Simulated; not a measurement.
# Amorphous ZrO2: valence band and core levels

Aim: make a small model of amorphous ZrO2 and see how disorder spreads its core levels and valence spectrum.

Method: DFT, LDA, plane-wave PAW, default files, scalar-relativistic.

### 1. The starting structure

The cell holds 36 atoms: 12 Zr and 24 O. Cell: a = 7.787 Å, b = 7.787 Å, c = 7.787 Å, α = 90.0°, β = 90.0°, γ = 90.0°. How the cell was made: glass; density 5.2 g/cm³; hottest run set to 3500 K; random start, relaxed, three short dynamics runs, relaxed.

### 2. Relaxation

Random starting positions are first pushed apart, with loose settings.

input.yaml reads:

```yaml
crystal:
  lattice:
    - [7.7870889383, 0.0, 0.0]
    - [0.0, 7.7870889383, 0.0]
    - [0.0, 0.0, 7.7870889383]
  atoms:
    - { symbol: Zr, position: [0.8050029237, 0.8079407897, 0.515325561] }
    - { symbol: Zr, position: [0.2858013801, 0.0539307024, 0.3833688808] }
    - { symbol: Zr, position: [0.4349475522, 0.9741861933, 0.8976776081] }
    - { symbol: Zr, position: [0.8954482394, 0.872195468, 0.0185172177] }
    - { symbol: Zr, position: [0.5070681389, 0.5063850014, 0.2361941284] }
    - { symbol: Zr, position: [0.194025476, 0.3904589138, 0.7979338861] }
    - { symbol: Zr, position: [0.7489706, 0.2788241898, 0.6015629756] }
    - { symbol: Zr, position: [0.9496148682, 0.5990221905, 0.9835003886] }
    - { symbol: Zr, position: [0.9741486861, 0.2120144721, 0.2800505854] }
    - { symbol: Zr, position: [0.9726330316, 0.3189937387, 0.1349303193] }
    - { symbol: Zr, position: [0.9638204348, 0.649427882, 0.2742143752] }
    - { symbol: Zr, position: [0.1330269212, 0.5939715044, 0.3290490989] }
    - { symbol: O, position: [0.3884487164, 0.7018128387, 0.9642227229] }
    - { symbol: O, position: [0.8557941517, 0.9860264197, 0.7727891543] }
    - { symbol: O, position: [0.0476279703, 0.6842920045, 0.622455823] }
    - { symbol: O, position: [0.6031607186, 0.0366285728, 0.6962166726] }
    - { symbol: O, position: [0.238368537, 0.0376456914, 0.6735076951] }
    - { symbol: O, position: [0.4777829931, 0.2161412523, 0.7289616522] }
    - { symbol: O, position: [0.419777774, 0.3708118551, 0.6253861536] }
    - { symbol: O, position: [0.5351099798, 0.348087401, 0.4546794544] }
    - { symbol: O, position: [0.5510222507, 0.1028115704, 0.2332260507] }
    - { symbol: O, position: [0.5299788142, 0.2350323222, 0.0989196881] }
    - { symbol: O, position: [0.2658675587, 0.565794783, 0.0706346075] }
    - { symbol: O, position: [0.0405783468, 0.0688797026, 0.9021887353] }
    - { symbol: O, position: [0.5805902009, 0.0037237571, 0.4097163052] }
    - { symbol: O, position: [0.1041326272, 0.2229745144, 0.5469625391] }
    - { symbol: O, position: [0.3160672952, 0.7076009352, 0.4905548781] }
    - { symbol: O, position: [0.726616316, 0.4675525582, 0.9189754846] }
    - { symbol: O, position: [0.6332754355, 0.2935331097, 0.9413455126] }
    - { symbol: O, position: [0.4821542124, 0.8002574017, 0.2969064457] }
    - { symbol: O, position: [0.3217075629, 0.2516510487, 0.0246277453] }
    - { symbol: O, position: [0.2800546566, 0.3992151882, 0.4808019657] }
    - { symbol: O, position: [0.5186185571, 0.7474962474, 0.1172322387] }
    - { symbol: O, position: [0.5179531757, 0.7984800559, 0.5740983435] }
    - { symbol: O, position: [0.436547379, 0.7465659379, 0.745223542] }
    - { symbol: O, position: [0.7795998563, 0.5104736427, 0.4214500503] }
kpoints:
  mp_grid: { grid: [1, 1, 1] }
scf:
  occupations: { method: fermi_dirac, width: 0.1 }
  n_extra_bands: 24
hamiltonian:
  xc: lda
  pseudopotentials: { kind: paw }
output:
  forces: true
basis:
  ecutwfc: 320
relax:
  f_tol: 0.2
  max_steps: 25
```

Run with:

```sh
> dft run input.yaml --threads 8 --pin off --max-ram 40960MiB --backend cuda --events-out ev --progress --plain --runs-dir out
```

Numbers of over 12 decimals in the logs are rounded to 6 here.

Log:

```text
Warning: basis.ecutwfc = 320 eV is below the records' recommended 420 eV, and the density's cutoff is lower with it unless basis.ecutrho_ratio is high enough to keep the records' density cutoff: compare with a run at a higher cutoff
The last accepted step is kept in <dir> (removed where the run ends without a failure and the disk answers)
scf.n_extra_bands = 24 over 144 filled bands (N_el = 288.0): the run solves 168 bands
Engine: dft, aarch64-unknown-linux-gnu
Pseudopotentials: kind: paw
Pseudopotential: Zr, paw, valence charge 12, recommended cutoff 420 eV (normal), Zr.paw
Pseudopotential: O, paw, valence charge 6, recommended cutoff 420 eV (normal), O.paw
Functional definition: SPW92
  exchange = slater_x
  correlation = pw_c
[...]
Crystal: 36 atoms, lattice volume = 472.199 Å³
Basis set: ecut = 320 eV, 6187 PW (Γ)
Bands: 168, of which v1, the nominal top of the filled ones, is band 144 counted from 1 (143 counted from 0)
Symmetry: 1 space group operations
Space group: P1 (ITA 1), of the structure as read, at distance tolerance 7.8e-5 Å
k-points: 1
Non-local potential: Zr, projectors of the file, l = 0: 3, l = 1: 2, l = 2: 2, l = 3: 2
Non-local potential: O, projectors of the file, l = 0: 2, l = 1: 2, l = 2: 1
PAW form: soft (Blöchl's): semilocal exchange-correlation on the pseudo side does not see the compensation charge
PAW frozen core: Zr, regenerated for the run's functional, and the local potential with it (the file was generated under x = pbe(κ = 0.804, μ = 0.219515), c = pbe(β = 0.066725))
PAW frozen core: O, regenerated for the run's functional, and the local potential with it (the file was generated under x = pbe(κ = 0.804, μ = 0.219515), c = pbe(β = 0.066725))
PAW one-centre angular grid: Zr, 590 points (default); XC on 64 Gauss nodes
PAW one-centre angular grid: O, 110 points (default); XC on 64 Gauss nodes
Initial density: superposition of atomic densities (neutral atoms: chi_scale 0, normalization atom), corrected by the library's trained network
Initial wavefunctions: pseudopotential atomic-orbital guess
[...]
Functional: x = slater, c = lda
SCF iter   1: F=—  HF=-231257.705509 eV  |F-HF|=—  |Δ(HF+E_count)|=         —  Δρ=5.64e0  dr2=4.45e5  ethr=1.77e-3  ⟨swp⟩=66.0  Hψ=8442  notcnv=2  defer=34
preconditioner: auto → Resta (q_TF=auto, 2.512 Å⁻¹)  ε∞=1.0  [insulator: Δε(μ)=3.633 eV  Ē_g=95.863 eV  σ=0.100 eV  W_gap=1.00  n_scr=122 (ndim 8)  ℏωp=6.8 eV  f_vac=0.260  D(μ)=0.00/eV (n_scr^D=0)  ε∞_Penn≈1.0  vacuum switching on, ρ_ref=6.7e-1 e/Å³]
SCF iter   2: F=—  HF=-123049.844329 eV  |F-HF|=—  |Δ(HF+E_count)|=    1.08e5  Δρ=2.42e0  dr2=1.00e5  ethr=1.77e-3  ⟨swp⟩=46.0  Hψ=9613  notcnv=64  defer=24
[...]
relax step   1: F+E_penalty+E_count = -62123.16727732 eV  Δ(F+E_penalty+E_count) = +0.000e0 eV  max|allowed force component| = 1.387e2 eV/Å  Δτ_max = 0.0000 Å  (19 SCF iters, dr2 threshold 1.00e-4 eV, accepted)
[...]
relax step   2: F+E_penalty+E_count = -62180.52524790 eV  Δ(F+E_penalty+E_count) = -5.736e1 eV  max|allowed force component| = 2.861e1 eV/Å  Δτ_max = 0.1998 Å  (10 SCF iters, dr2 threshold 1.00e-4 eV, accepted)
[...]
relax step   6: F+E_penalty+E_count = -62231.22789495 eV  Δ(F+E_penalty+E_count) = -6.692e0 eV  max|allowed force component| = 3.183e0 eV/Å  Δτ_max = 0.1951 Å  (10 SCF iters, dr2 threshold 1.00e-4 eV, accepted)
[...]
relax step  16: F+E_penalty+E_count = -62274.95207364 eV  Δ(F+E_penalty+E_count) = -2.982e0 eV  max|allowed force component| = 2.191e0 eV/Å  Δτ_max = 0.1937 Å  (9 SCF iters, dr2 threshold 1.00e-4 eV, accepted)
[...]
relax step  25: F+E_penalty+E_count = -62289.79820236 eV  Δ(F+E_penalty+E_count) = -1.114e0 eV  max|allowed force component| = 9.136e-1 eV/Å  Δτ_max = 0.1949 Å  (13 SCF iters, accepted)
Step failed. What follows is not a result of the run: it is the report of the last solve that finished, which converged after 13 SCF iterations.
Free energy (F): -62289.798202 eV
Harris-Foulkes:  -62289.798202 eV  (|F-HF|=8.39e-9)
Internal energy: -62289.594021 eV  (E = F + TS)
E sigma→0 (E₀):  -62289.696112 eV
Entropy (-TS):   -0.204182 eV (-5.672 meV/atom)
Fermi energy:    11.292516 eV
--- Per-component energies (eV) ---
  E_band       = -1651.224712
  E_kinetic    = 8261.175395
  E_local      = -18210.487207  (includes V_loc(G=0)·N_el)
  E_nonlocal   = 2126.380258
  E_hartree    = 6291.182208
  E_xc         = -3690.518837
  E_vxc        = -4557.161650  (∫ρ·V_xc dr)
  E_paw        = -37694.327301  (= ΣΔE_a)
  E_vpaw       = -1853.653507  (= ΣTr[D̂ρ^β])
  E_aug_tail   = 0.156840  (compensation charges beyond the density's cutoff)
  E_ewald      = -19379.926302
  E_core_change = 6.770927  (= ΣΔE_core)
  E_smearing   = -0.204182  (= −TS)
  E_closure    = -0.000000  (closes the sum)
  Σ components = -62289.798202   (vs F -62289.798202, Δ=0.00e0)
--- Forces (eV/Å), atoms counted from 1 ---
  atom   1  Zr     0.07187774     0.02061511     0.25437769
  atom   2  Zr    -0.20315411    -0.03475281     0.28069010
  atom   3  Zr    -0.03347437     0.19160879    -0.10634816
  atom   4  Zr     0.76081485     0.34953918    -0.00079563
  atom   5  Zr    -0.52739643    -0.07189330     0.03016073
  atom   6  Zr    -0.24586072     0.17371557     0.11734366
  atom   7  Zr    -0.00336863    -0.21731364    -0.64940085
  atom   8  Zr    -0.01728197    -0.23993150     0.49222096
[...]
atom  33  O      0.21181949    -0.28080114    -0.00013743
  atom  34  O     -0.25326697     0.06185488     0.30220043
  atom  35  O      0.11884506     0.07809555    -0.12176547
  atom  36  O     -0.20645413     0.06160469     0.09682751
  max |Σ_I F_I| component: 1.45e-4 eV/Å
End of that report.
this run last wrote the structure of step 25 to <dir>
Error: geometry relaxation did not converge after 25 steps: max|allowed force component| = 9.14e-1 eV/Å (threshold 2.0e-1). Raise `relax.max_steps` over both its present limit and 25, loosen `relax.f_tol`, or start from a geometry closer to equilibrium. Where this run's directory can be resumed (`checkpoint.write`), a resume goes on for up to `relax.max_steps` more
```

It took 9.8 s on 1 × NVIDIA GB200 with 8 threads of Arm Neoverse V2, shared host; peak memory 1.1 GiB.

No converged result was reached; the numbers in the log don't describe the system.

The program's message: “Error: geometry relaxation did not converge after 25 steps: max|allowed force component| = 9.14e-1 eV/Å (threshold 2.0e-1). Raise `relax.max_steps` over both its present limit and 25, loosen `relax.f_ …”

(Part 1 of 7 ends here.)

[Logs are printed without paths, hosts, clocks, repeated set-up lines and the standing remarks that a program may print on its own settings, such as how far it seeks lower states.]

[Hosts, paths, dates, database ids (printed as entryN), source tags and the programs' standing remarks are cut or masked in the printed files.]

[Maps of the electrostatic potential energy from the program leave out the sawtooth potential of an applied field or a dipole correction, so their vacuum need not be flat; work functions include it.]
